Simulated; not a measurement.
**SrHfO3 (model cell, started as cubic perovskite with Hf in the octahedra): a soft mode frozen in**

Which phase does SrHfO3 (model cell, started as cubic perovskite with Hf in the octahedra) fall into along its unstable mode, and how much energy does it gain?

Main program and level: unnamed code; DFT LDA, scalar-relativistic, plane waves, PAW; PAW set soft_1.

The structure was built from a prototype and need not be the compound's stable phase.

## 1. The starting structure

Symmetry: Pm-3m, No. 221, cubic system. Conventional cell: a = 4.069 Å, b = 4.069 Å, c = 4.069 Å, α = 90.00°, β = 90.00°, γ = 90.00°. Nearest to Sr lie 12 O at 2.88 Å. Nearest to Hf lie 6 O at 2.03 Å. O has 2 Hf at 2.03 Å and 4 Sr at 2.88 Å nearest. Farther neighbours and most contacts between anions are not listed.

## 2. The dispersion

The cell comes from relaxations at this level that are not shown. Stability and thermal properties need the whole zone. Linear response on a 4×4×4 q mesh gives force constants as far as a supercell of that size would, and the tensors from the zone-centre run are typed in so that the long-range dipole term is interpolated apart.

Contents of input.yaml:

```yaml
crystal:
  lattice:
    - [4.0685590772, 0.0, 0.0]
    - [0.0, 4.0685590772, 0.0]
    - [0.0, 0.0, 4.0685590772]
  atoms:
    - { symbol: Sr, position: [0.0, 0.0, 0.0] }
    - { symbol: Hf, position: [0.5, 0.5, 0.5] }
    - { symbol: O, position: [0.5, 0.5, 0.0] }
    - { symbol: O, position: [0.5, 0.0, 0.5] }
    - { symbol: O, position: [0.0, 0.5, 0.5] }
kpoints:
  mp_grid: { grid: [8, 8, 8] }
hamiltonian:
  xc: lda
  pseudopotentials: { kind: paw, paw: { folder: soft_1 }, xc_functional: pbe }
scf:
  occupations: { method: fixed }
output:
  eigenvalues: true
phonons:
  method: dfpt
  qmesh: [4, 4, 4]
  temperatures: { t_max: 1000, t_step: 50 }
  qpath:
    path:
      - [[0.0, 0.0, 0.0], [0.0, 0.5, 0.0], [0.5, 0.5, 0.0], [0.0, 0.0, 0.0], [0.5, 0.5, 0.5], [0.0, 0.5, 0.0]]
      - [[0.5, 0.5, 0.5], [0.5, 0.5, 0.0]]
    npoints: 10
  non_analytic_term:
    high_frequency_dielectric_tensor: [[4.4835, 0.0, 0.0], [0.0, 4.4835, 0.0], [0.0, 0.0, 4.4835]]
    born_effective_charges:
      - { species: Sr, tensor: [[2.5858, 0.0, 0.0], [0.0, 2.5858, 0.0], [0.0, 0.0, 2.5858]] }
      - { species: Hf, tensor: [[5.8021, 0.0, 0.0], [0.0, 5.8021, 0.0], [0.0, 0.0, 5.8021]] }
      - { species: O, tensor: [[-1.8735, 0.0, 0.0], [0.0, -1.8735, 0.0], [0.0, 0.0, -4.641]] }
      - { species: O, tensor: [[-1.8735, 0.0, 0.0], [0.0, -4.641, 0.0], [0.0, 0.0, -1.8735]] }
      - { species: O, tensor: [[-4.641, 0.0, 0.0], [0.0, -1.8735, 0.0], [0.0, 0.0, -1.8735]] }
    source: "zone-centre run at this cell"
```

Command:

```sh
$ dft run input.yaml --threads 8 --pin off --max-ram 16384MiB --backend cpu --events-out ev --progress --plain --runs-dir out
```

Numbers of over 12 decimals in the logs are rounded to 6 here.

What it wrote:

```text
Engine: dft, aarch64-unknown-linux-gnu
Pseudopotentials: kind: paw
Pseudopotential: Sr, paw, valence charge 10, recommended cutoff 420 eV (normal), soft_1/Sr.paw
Pseudopotential: Hf, paw, valence charge 26, recommended cutoff 420 eV (normal), soft_1/Hf.paw
Pseudopotential: O, paw, valence charge 6, recommended cutoff 420 eV (normal), soft_1/O.paw
Functional definition: SPW92
  exchange = slater_x
  correlation = pw_c
Crystal: 5 atoms, lattice volume = 67.348 Å³
Basis set: ecut = 420 eV, 1357 PW (Γ), exchange–correlation on 60×60×60 points (8 copies of the dense FFT grid, shifted against one another)
Bands: 33, of which v1, the nominal top of the filled ones, is band 27 counted from 1 (26 counted from 0)
Symmetry: 48 space group operations
k-points: 35 of 512
Non-local potential: Sr, projectors of the file, l = 0: 3, l = 1: 2, l = 2: 2
Non-local potential: Hf, projectors of the file, l = 0: 3, l = 1: 2, l = 2: 2, l = 3: 3
Non-local potential: O, projectors of the file, l = 0: 2, l = 1: 2, l = 2: 1
PAW form: soft (Blöchl's): semilocal exchange-correlation on the pseudo side does not see the compensation charge
PAW frozen core: Sr, regenerated for the run's functional, and the local potential with it (the file was generated under x = pbe(κ = 0.804, μ = 0.219515), c = pbe(β = 0.066725))
PAW frozen core: Hf, regenerated for the run's functional, and the local potential with it (the file was generated under x = pbe(κ = 0.804, μ = 0.219515), c = pbe(β = 0.066725))
PAW frozen core: O, regenerated for the run's functional, and the local potential with it (the file was generated under x = pbe(κ = 0.804, μ = 0.219515), c = pbe(β = 0.066725))
PAW one-centre angular grid: Sr, 110 points (default); XC on 64 Gauss nodes
PAW one-centre angular grid: Hf, 590 points (default); XC on 64 Gauss nodes
PAW one-centre angular grid: O, 110 points (default); XC on 64 Gauss nodes
Initial density: superposition of atomic densities (chi_scale 0.1, normalization cell, long waves kept (reshape's long-wave potential 0.00 eV rms))
Initial wavefunctions: pseudopotential atomic-orbital guess
Functional: x = slater, c = lda
SCF iter   1: F=—  HF=-20598.539665 eV  |F-HF|=—  |Δ(HF+E_count)|=         —  Δρ=9.14e-2  dr2=4.71e0  ethr=3.10e-3  ⟨swp⟩=5.1  Hψ=4337  notcnv=0  defer=106
preconditioner: auto → Resta (q_TF=auto, 2.630 Å⁻¹)  ε∞=4.1  [insulator: Δε(μ)=2.225 eV  Ē_g=18.147 eV  n_scr=18 (ndim 8)  ℏωp=32.0 eV  f_vac=0.000  ε∞_Penn≈4.1]
SCF iter   2: F=—  HF=-20597.411078 eV  |F-HF|=—  |Δ(HF+E_count)|=    1.13e0  Δρ=3.43e-2  dr2=6.86e-1  ethr=3.10e-3  ⟨swp⟩=2.7  Hψ=2581  notcnv=0  defer=104
SCF iter   3: F=—  HF=-20597.215359 eV  |F-HF|=—  |Δ(HF+E_count)|=   1.96e-1  Δρ=1.85e-2  dr2=1.97e-1  ethr=1.27e-3  ⟨swp⟩=2.0  Hψ=1819  notcnv=0  defer=120
SCF iter   4: F=—  HF=-20597.169455 eV  |F-HF|=—  |Δ(HF+E_count)|=   4.59e-2  Δρ=5.68e-3  dr2=1.12e-2  ethr=3.66e-4  ⟨swp⟩=3.1  Hψ=2212  notcnv=0  defer=131
SCF iter   5: F=—  HF=-20597.174250 eV  |F-HF|=—  |Δ(HF+E_count)|=   4.80e-3  Δρ=2.10e-3  dr2=2.60e-3  ethr=2.07e-5  ⟨swp⟩=2.1  Hψ=1987  notcnv=0  defer=132
SCF iter   6: F=—  HF=-20597.173281 eV  |F-HF|=—  |Δ(HF+E_count)|=   9.70e-4  Δρ=3.69e-4  dr2=9.40e-5  ethr=4.81e-6  ⟨swp⟩=2.0  Hψ=2122  notcnv=0  defer=133
SCF iter   7: F=—  HF=-20597.173355 eV  |F-HF|=—  |Δ(HF+E_count)|=   7.46e-5  Δρ=1.34e-4  dr2=1.10e-5  ethr=1.74e-7  ⟨swp⟩=2.0  Hψ=2026  notcnv=0  defer=115
SCF iter   8: F=—  HF=-20597.173364 eV  |F-HF|=—  |Δ(HF+E_count)|=   8.34e-6  Δρ=3.65e-5  dr2=9.19e-7  ethr=2.03e-8  ⟨swp⟩=2.0  Hψ=1828  notcnv=0  defer=92
SCF iter   9: F=—  HF=-20597.173356 eV  |F-HF|=—  |Δ(HF+E_count)|=   7.21e-6  Δρ=6.93e-6  dr2=3.70e-8  ethr=1.70e-9  ⟨swp⟩=2.1  Hψ=1680  notcnv=0  defer=72
SCF iter  10: F=—  HF=-20597.173356 eV  |F-HF|=—  |Δ(HF+E_count)|=   3.38e-9  Δρ=6.98e-7  dr2=2.88e-10  ethr=6.85e-11  ⟨swp⟩=2.1  Hψ=2023  notcnv=0  defer=72
SCF iter  11: F=—  HF=-20597.173356 eV  |F-HF|=—  |Δ(HF+E_count)|=  1.46e-11  Δρ=3.42e-7  dr2=6.31e-11  ethr=1.00e-12  ⟨swp⟩=2.0  Hψ=1981  notcnv=0  defer=72
SCF iter  12: F=-20597.173356 eV  HF=-20597.173356 eV  |F-HF|=1.46e-11  |Δ(HF+E_count)|=  1.46e-11  Δρ=1.05e-7  dr2=6.60e-12  ethr=1.00e-12  ⟨swp⟩=13.4  Hψ=8606  notcnv=0
SCF 1 converged in 12 iterations: F = -20597.173356 eV  dr2 = 6.60e-12
  greatest PAW one-centre occupation: 0.998 electrons in one spin orbital (limit 2), on the Hf atom at site 1 (counted from 0), in its partial waves of l = 3
NSCF: frozen V_eff on 35 k-points
NSCF: frozen V_eff on 125 k-points
DFPT response loops at q = (0, 0, 0) (fractional): preconditioner auto → none (the input reference at scf.mixing.eps_inf says where Resta's filter doesn't serve); β = 0.50; Broyden in place of MSR1
NSCF: frozen V_eff on 400 k-points
DFPT response loops at q = (0, 0, 0.25) (fractional): preconditioner auto → Resta (q_TF=auto, 2.630 Å⁻¹)  ε∞=4.0 (no band partly filled); β = 1.00, the filter's whole step (`scf.mixing.beta` (0.50) is not read by the response loops at its default; to damp them type it under 1.00, their step now; it binds the ground state too); Broyden in place of MSR1
NSCF: frozen V_eff on 250 k-points
DFPT response loops at q = (0, 0, -0.5) (fractional): mixed as the last ones told, above
NSCF: frozen V_eff on 640 k-points
DFPT response loops at q = (0, 0.25, 0.25) (fractional): mixed as the last ones told, above
NSCF: frozen V_eff on 400 k-points
DFPT response loops at q = (0, 0.25, -0.5) (fractional): mixed as the last ones told, above
NSCF: frozen V_eff on 250 k-points
DFPT response loops at q = (0, -0.5, -0.5) (fractional): mixed as the last ones told, above
NSCF: frozen V_eff on 1024 k-points
DFPT response loops at q = (0.25, 0.25, 0.25) (fractional): preconditioner auto → none (the input reference at scf.mixing.eps_inf says where Resta's filter doesn't serve); β = 0.50; Broyden in place of MSR1
NSCF: frozen V_eff on 640 k-points
DFPT response loops at q = (0.25, 0.25, -0.5) (fractional): preconditioner auto → Resta (q_TF=auto, 2.630 Å⁻¹)  ε∞=4.0 (no band partly filled); β = 1.00, the filter's whole step (`scf.mixing.beta` (0.50) is not read by the response loops at its default; to damp them type it under 1.00, their step now; it binds the ground state too); Broyden in place of MSR1
NSCF: frozen V_eff on 400 k-points
DFPT response loops at q = (0.25, -0.5, -0.5) (fractional): mixed as the last ones told, above
NSCF: frozen V_eff on 250 k-points
DFPT response loops at q = (-0.5, -0.5, -0.5) (fractional): preconditioner auto → none (the input reference at scf.mixing.eps_inf says where Resta's filter doesn't serve); β = 0.50; Broyden in place of MSR1
SCF converged after 12 iterations
Free energy (F): -20597.173356 eV
Harris-Foulkes:  -20597.173356 eV  (|F-HF|=1.46e-11)
Internal energy: -20597.173356 eV  (E = F + TS)
E sigma→0 (E₀):  -20597.173356 eV
Fermi energy:    10.490427 eV
--- Per-component energies (eV) ---
  E_band       = -139.595604
  E_kinetic    = 1146.817195
  E_local      = -9450.980066  (includes V_loc(G=0)·N_el)
  E_nonlocal   = 480.030710
  E_hartree    = 4312.921865
  E_xc         = -651.496003
  E_vxc        = -685.144433  (∫ρ·V_xc dr)
  E_paw        = -10508.379013  (= ΣΔE_a)
  E_vpaw       = -256.165073  (= ΣTr[D̂ρ^β])
  E_aug_tail   = 0.002416  (compensation charges beyond the density's cutoff)
  E_ewald      = -5929.132448
  E_core_change = 3.041987  (= ΣΔE_core)
  E_smearing   = -0.000000  (= −TS)
  E_closure    = -0.000000  (closes the sum)
  Σ components = -20597.173356   (vs F -20597.173356, Δ=0.00e0)
--- Band table (eV; the first three rows and the last of 35) ---
  k-point 0: bands = [... 23 lower, 9.4740, 10.3638, 10.3638, 10.3638, 14.1916, 14.1916, 14.1916, 15.2151, ... 2 higher]
  k-point 1: bands = [... 23 lower, 9.3530, 9.8270, 10.3093, 10.3093, 14.2625, 14.6000, 14.6000, 15.5561, ... 2 higher]
  k-point 2: bands = [... 23 lower, 8.9237, 9.0872, 10.2285, 10.2285, 14.4528, 15.5691, 15.5691, 16.1568, ... 2 higher]
  k-point 34: bands = [... 23 lower, 6.8691, 10.4904, 10.4904, 10.4904, 16.7801, 16.7801, 16.7801, 18.9291, ... 2 higher]
--- Phonons (Γ-DFPT): 4 representative perturbations + reference (Σ response iterations 12) ---
  ASR residual: 6.197e-5 → 0.000e0 eV/Å²; symmetrization residual: 1.559e-6 eV/Å²
  ASR residual per site (eV/Å²): 1.02e-5 1.97e-5 6.20e-5 6.20e-5 6.20e-5
  Γ frequencies (cm⁻¹): -68.48 -68.48 -68.48 0.00 0.00 0.00 101.32 101.32 101.32 177.81 177.81 177.81 612.51 612.51 612.51
--- Phonons (arbitrary-q DFPT): 10 irreducible q on the 4×4×4 mesh ---
  q = [0.0000, 0.0000, 0.0000] (star 1, of the zone-centre solve; hermiticity 1.57e-7, symmetrization 2.28e-12): -68.48 -68.48 -68.48 0.00 0.00 0.00 101.32 101.32 101.32 177.81 177.81 177.81 612.51 612.51 612.51
  q = [0.0000, 0.0000, 0.2500] (star 6, 9 solved perturbations in 1560 linear systems a pass and spin channel, the states on 200 of 512 k-point pairs; hermiticity 9.07e-8, symmetrization 1.19e-12): -27.21 -27.21 47.68 47.68 117.25 136.48 144.83 144.83 150.02 199.18 199.18 360.96 609.04 609.04 803.26
  q = [0.0000, 0.0000, -0.5000] (star 3, 9 solved perturbations in 975 linear systems a pass and spin channel, the states on 125 of 512 k-point pairs; hermiticity 1.00e-7, symmetrization 1.68e-12): 47.01 47.01 60.35 60.35 147.74 149.85 149.85 161.42 183.11 239.22 239.22 373.01 605.29 605.29 824.87
  q = [0.0000, 0.2500, 0.2500] (star 12, 9 solved perturbations in 2460 linear systems a pass and spin channel, the states on 320 of 512 k-point pairs; hermiticity 1.04e-7, symmetrization 3.55e-14): -77.50 -7.33 37.71 84.33 89.57 130.42 144.00 188.88 203.38 237.53 249.99 371.80 605.64 652.12 824.26
  q = [0.0000, 0.2500, -0.5000] (star 12, 15 solved perturbations on 200 of 512 k-point pairs; hermiticity 1.25e-7, symmetrization 1.38e-14): -101.74 37.57 55.42 57.44 97.24 136.43 174.02 197.09 240.01 258.07 287.04 381.69 601.97 659.50 844.62
  q = [0.0000, -0.5000, -0.5000] (star 3, 9 solved perturbations in 975 linear systems a pass and spin channel, the states on 125 of 512 k-point pairs; hermiticity 1.09e-7, symmetrization 5.01e-14): -174.05 -33.65 -33.65 65.95 104.63 169.22 169.22 240.90 240.90 302.77 302.77 390.53 598.37 679.32 864.98
  q = [0.2500, 0.2500, 0.2500] (star 8, 4 solved perturbations in 1376 linear systems a pass and spin channel, the states on 512 of 512 k-point pairs; hermiticity 9.00e-8, symmetrization 7.20e-13): -93.62 -57.03 -57.03 64.11 64.11 79.14 183.50 193.50 193.50 298.93 298.93 372.64 648.04 648.04 842.89
  q = [0.2500, 0.2500, -0.5000] (star 12, 9 solved perturbations in 2460 linear systems a pass and spin channel, the states on 320 of 512 k-point pairs; hermiticity 1.69e-7, symmetrization 1.17e-12): -123.68 -82.08 -53.32 59.34 60.32 81.45 186.31 188.08 243.35 315.17 328.71 377.75 643.92 661.35 861.24
  q = [0.2500, -0.5000, -0.5000] (star 6, 9 solved perturbations in 1560 linear systems a pass and spin channel, the states on 200 of 512 k-point pairs; hermiticity 1.11e-7, symmetrization 2.92e-13): -180.52 -108.23 -108.23 68.82 68.82 69.40 181.54 241.22 241.22 344.10 344.10 379.67 646.77 674.51 878.36
  q = [-0.5000, -0.5000, -0.5000] (star 1, 4 solved perturbations in 350 linear systems a pass and spin channel, the states on 125 of 512 k-point pairs; hermiticity 1.51e-7, symmetrization 5.26e-12): -186.91 -186.91 -186.91 70.09 70.09 70.09 236.15 236.15 236.15 368.26 368.26 368.26 669.63 669.63 892.55
  sum rule: each row above includes the acoustic sum rule's correction from the zone centre's row sums; it moved no ω² by more than (1.03 cm⁻¹)²
  mesh force constants: q→R imaginary residual 1.23e-18; ASR residual 6.197e-5 → 0.000e0 eV/Å²; symmetrization residual 4.619e-14 eV/Å²
  interpolated dispersion: 63 rows × 15 modes
  density of states and harmonic sums: on the 16×16×16 q-mesh, interpolated from the force constants of a 4×4×4 supercell (with the dipole–dipole term of supplied tensors)
  largest difference from the sums on the solved wave vectors: F 8.15e-2 eV, S 1.10e-4 and C_V 2.80e-5 eV/K
  zero-point energy: 0.243923 eV/cell   skipped modes (ω ≤ 0): 328, of them read as no rigid motion or as one in doubt: 325 (1.923e0 modes/cell left out, lowest -186.91 cm⁻¹)   left out of the sums: 1.28e-1 of the cell's modes: C_V's classical limit lies that fraction below 3 k_B per atom; for a crystal, a wire or a layer, F and S can be off by more, and a phonons.interpolated_qmesh denser along its periods is the remedy for the sampling
```

Wall time 8.7 min (8 threads of Arm Neoverse V2, shared host); peak memory 2.8 GiB.

This step gave:

- gap on the k-mesh: 3.701 eV
- volume per atom: 13.47 Å³
- sum-rule residual before enforcement: 6.20e-5 eV/Å²
- lowest frequency on the path: -186.9 cm⁻¹
- point group: m-3m
- highest frequency on the path or at a solved wavevector: 892.5 cm⁻¹
- highest optical mode at the zone centre (no LO-TO term): 612.5 cm⁻¹
- lowest optical zone-centre mode: -68.48 cm⁻¹
- lowest mode on the q mesh (acoustic modes at Γ apart): -186.9 cm⁻¹

Frequencies (cm⁻¹) solved at each irreducible wavevector; negative means imaginary. Frequencies by wavevector, by row:

```
q in reciprocal lattice units  star  mode 1  mode 2  mode 3  mode 4  mode 13  mode 14  mode 15
                        0 0 0     1   -68.5   -68.5   -68.5       0    612.5    612.5    612.5
                     0 0 0.25     6   -27.2   -27.2    47.7    47.7      609      609    803.3
                     0 0 -0.5     3      47      47    60.4    60.4    605.3    605.3    824.9
                  0 0.25 0.25    12   -77.5    -7.3    37.7    84.3    605.6    652.1    824.3
                  0 0.25 -0.5    12  -101.7    37.6    55.4    57.4      602    659.5    844.6
                  0 -0.5 -0.5     3  -174.1   -33.6   -33.6      66    598.4    679.3      865
               0.25 0.25 0.25     8   -93.6     -57     -57    64.1      648      648    842.9
               0.25 0.25 -0.5    12  -123.7   -82.1   -53.3    59.3    643.9    661.4    861.2
               0.25 -0.5 -0.5     6  -180.5  -108.2  -108.2    68.8    646.8    674.5    878.4
               -0.5 -0.5 -0.5     1  -186.9  -186.9  -186.9    70.1    669.6    669.6    892.5
```

Interpolated from a 4×4×4 q mesh, with the LO-TO term (at Γ the limit along the path; where Γ stands inside the path, tables give the limit on arrival). Phonon branches along the path, in cm⁻¹:

```
    point  branch 1  branch 2  branch 3  branch 4  branch 12  branch 13  branch 14  branch 15
        Γ       -68       -68         0         0        348        612        612        776
  halfway       -27       -27        48        48        361        609        609        803
        X        47        47        60        60        373        605        605        825
  halfway      -102        38        55        57        382        602        660        845
        M      -174       -34       -34        66        390        598        679        865
  halfway       -78        -7        38        84        372        606        652        824
        Γ       -68       -68         0         0        348        612        612        776
  halfway       -94       -57       -57        64        373        648        648        843
        R      -187      -187      -187        70        368        670        670        892
  halfway      -124       -82       -53        59        378        644        661        861
        X        47        47        60        60        373        605        605        825
jump to R      -187      -187      -187        70        368        670        670        892
  halfway      -180      -108      -108        69        380        647        674        878
        M      -174       -34       -34        66        390        598        679        865
```

Symmetry leaves 10 wavevectors to solve. The lowest mode among them, the acoustic zeros apart, lies at q = (-0.5, -0.5, -0.5) and is imaginary, 186.9i cm⁻¹, so the energy falls along it.

## 3. The mode frozen in, largest atomic shift 0 Å

The mode followed lies at q = (-0.5, -0.5, -0.5) with frequency 186.9i cm⁻¹ and is 3-fold degenerate, the softest among the wavevectors solved. At small amplitude the distorted cell has space group no. 140 by a symmetry search on the positions. The undistorted cell that holds it gives the zero of energy on the same k mesh.

System of this step: SrHfO3 (model cell, started as cubic perovskite with Hf in the octahedra). The structure is cubic, space group Pm-3m (No. 221). The conventional cell has a = 4.069 Å, b = 4.069 Å, c = 4.069 Å, α = 90.00°, β = 90.00°, γ = 90.00°. Nearest to Sr lie 12 O at 2.88 Å. Hf has 6 O at 2.03 Å nearest. Nearest to O lie 2 Hf at 2.03 Å and 4 Sr at 2.88 Å. Farther neighbours and most contacts between anions are not listed.

Contents of input.yaml:

```yaml
crystal:
  lattice:
    - [4.0685590772, 4.0685590772, 0.0]
    - [4.0685590772, 0.0, 4.0685590772]
    - [4.0685590772, 0.0, -4.0685590772]
  atoms:
    - { symbol: Sr, position: [0.0, 0.0, 0.0] }
    - { symbol: Sr, position: [0.0, 0.5, 0.5] }
    - { symbol: Hf, position: [0.5, 0.25, 0.75] }
    - { symbol: Hf, position: [0.5, 0.75, 0.25] }
    - { symbol: O, position: [0.5, 0.0, 0.0] }
    - { symbol: O, position: [0.5, 0.5, 0.5] }
    - { symbol: O, position: [0.0, 0.5, 0.0] }
    - { symbol: O, position: [0.0, 0.0, 0.5] }
    - { symbol: O, position: [0.5, 0.0, 0.5] }
    - { symbol: O, position: [0.5, 0.5, 0.0] }
kpoints:
  mp_grid: { grid: [6, 6, 6] }
hamiltonian:
  xc: lda
  pseudopotentials: { kind: paw, paw: { folder: soft_1 }, xc_functional: pbe }
scf:
  occupations: { method: gaussian, width: 0.02 }
output:
  forces: true
  stress: true
  eigenvalues: true
```

What it wrote:

```text
[...]
Crystal: 10 atoms, lattice volume = 134.695 Å³
Basis set: ecut = 420 eV, 2685 PW (Γ)
Bands: 65, of which v1, the nominal top of the filled ones, is band 54 counted from 1 (53 counted from 0)
Symmetry: 96 space group operations
[...]
k-points: 16 of 216
[...]
k-point 0: bands = [... 50 lower, 10.3638, 10.4904, 10.4904, 10.4904, 14.1915, 14.1915, 14.1915, 15.2151, ... 5 higher]
  k-point 1: bands = [... 50 lower, 10.1244, 10.3167, 10.3167, 10.4141, 14.5527, 14.5698, 14.5698, 15.6714, ... 5 higher]
  k-point 2: bands = [... 50 lower, 9.7161, 9.9510, 9.9510, 10.2132, 15.3065, 15.3065, 15.4961, 16.5582, ... 5 higher]
  k-point 15: bands = [... 50 lower, 9.5338, 9.7885, 9.9933, 10.2125, 15.4113, 16.5868, 16.9101, 17.1362, ... 5 higher]
[key lines of the parts left out:]
SCF converged after 9 iterations
Free energy (F): -41194.346329 eV
Fermi energy:    12.340956 eV
P = ⅓ Tr σ = -0.0018 GPa (-0.018 kbar)
```

Run time: 1.6 s. Hardware: 8 threads; peak memory 0.69 GiB.

This step gave:

| Item | Value |
| --- | --- |
| pressure | -0.001764 GPa |
| energy from the undistorted cell | 0 meV/atom |

At this level the gap is 3.70 eV on the k-mesh of the self-consistent run, which can miss the band edges.

(Part 1 of 3 ends here.)

[Logs are printed without paths, hosts, clocks, repeated set-up lines and the standing remarks that a program may print on its own settings, such as how far it seeks lower states.]

[Hosts, paths, dates, database ids (printed as entryN), source tags and the programs' standing remarks are cut or masked in the printed files.]
